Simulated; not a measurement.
# Calculated records

### Ni(111) / 5.5 Å vacuum / Ni(111): current against voltage

The cell holds 24 atoms: 24 Ni. Cell: a = 2.492 Å, b = 2.492 Å, c = 64.261 Å, α = 90.0°, β = 90.0°, γ = 120.0°. It derives from Ni. Regions: left lead, 12 atoms (12 Ni); right lead, 12 atoms (12 Ni). Vacuum lies along c.

| Quantity | Value |
| --- | --- |
| method | plane-wave DFT, PBE, PAW files, collinear spin; density and current solved under bias between two reservoirs (Landauer), atoms on ideal sites (and 1 further level or step) |
| program | unnamed code |
| settings of one run | cutoff 420 eV, 9×9×1 k-mesh, Fermi-Dirac occupations, smearing width 0.1 eV, left face Ni(111), right face Ni(111), gap 5.5 A, plane to plane, alignment antiparallel, starting moments on Ni, summing to 0 μB |
| cost | 2 runs, 1.7 h in all on 4 threads of Arm Neoverse V1, shared host (the runs of this entry) |
| notes | The run is spin-polarised, with a total moment of 0.00 μB a cell (absolute 16.59). The program’s warnings: xc potential rough in thin density. The magnetoresistance goes from 14 % at zero bias to -2.2 % at the largest bias, changing sign. The currents move by up to 12 % on the half mesh, as much as that, so neither its size nor its sign is settled. Spin flips, magnons and disorder, which lower it in experiments, are absent. One magnetic start was tried for each arrangement, and the two spins conduct in parallel without mixing. |
| conductance at 0 V, parallel moments | 1.9e13 S/m² |
| current density at 0.2 V, parallel moments | 3.60e12 A/m² |
| current density at 0.5 V, parallel moments | 9.21e12 A/m² |
| current density at 1 V, parallel moments | 1.99e13 A/m² |
| voltage drop at 1 V, parallel moments | 0.994 V |
| tunnel magnetoresistance (at zero bias) | 14.4 % |
| tunnel magnetoresistance (of the current at 0.2 V) | 11.1 % |
| tunnel magnetoresistance (of the current at 0.5 V) | 4.12 % |
| tunnel magnetoresistance (of the current at 1 V) | -2.17 % |

With parallel moments the junction passes 2.0e13 A/m² at 1 V and has a conductance of 1.9e13 S/m² at 0 V; the magnetoresistance at zero bias is 14 %. With 0.013 G0 per surface cell the junction is in the tunnelling regime.

[Hosts, paths, dates, database ids (printed as entryN), source tags and the programs' standing remarks are cut or masked in the printed files.]
